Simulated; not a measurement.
Two G0W0 runs on Ga2AsP (zincblende [001] superlattice) (P-4m2).

The structure was built from a prototype and need not be the compound's stable phase.

```yaml
crystal:
  lattice:
    - [3.92609, 0.00000, 0.00000]
    - [0.00000, 3.92609, 0.00000]
    - [0.00000, 0.00000, 5.54003]
  atoms:
    - { symbol: Ga, position: [0.00000, 0.00000, 0.12073] }
    - { symbol: As, position: [0.50000, 0.00000, 0.37957] }
    - { symbol: Ga, position: [0.50000, 0.50000, 0.63841] }
    - { symbol: P, position: [0.00000, 0.50000, 0.87957] }
```

The structure was relaxed with PBEsol. The runs that relaxed it are not among those shown.

The first (start PBEsol, 4×4×4 mesh, 165 empty bands, screening to 90 eV, PAW set soft_1 files; 8 threads of Arm Neoverse V2, shared host) gave, on its mesh: starting gap 1.03 eV, G0W0 gap 1.61 eV, RPA ε∞ (mean) 21.14, 31 s.

The second gave: starting gap 1.03 eV, G0W0 gap 1.37 eV, RPA ε∞ (mean) 22.05, 8.7 s.

What was changed in the input? Choose among start, files, mesh, bands and cutoff, frequency model or another key.

Changed: empty bands from 165 to 41 and screening cutoff (eV) from 90.0 to 36. The starting gap stayed, which rules out the functional and points to the GW step. Other changes could give like numbers; this is the one that was made.

Limits: not at the basis limit; no spin-orbit coupling; coarse k mesh.

[Paths, hosts, dates, memory and timing lines, banners, echoed tables and standing remarks are left out of the program output.]

[Logs are printed without paths, hosts, clocks, repeated set-up lines and the standing remarks that a program may print on its own settings, such as how far it seeks lower states.]

[Runs of the session that timed out or met a known fault of the program may be left out.]

[Cells called generated may have been cut or substituted from an entry of the Crystallography Open Database or the Materials Project.]

[Hosts, paths, dates, database ids (printed as entryN), source tags and the programs' standing remarks are cut or masked in the printed files.]
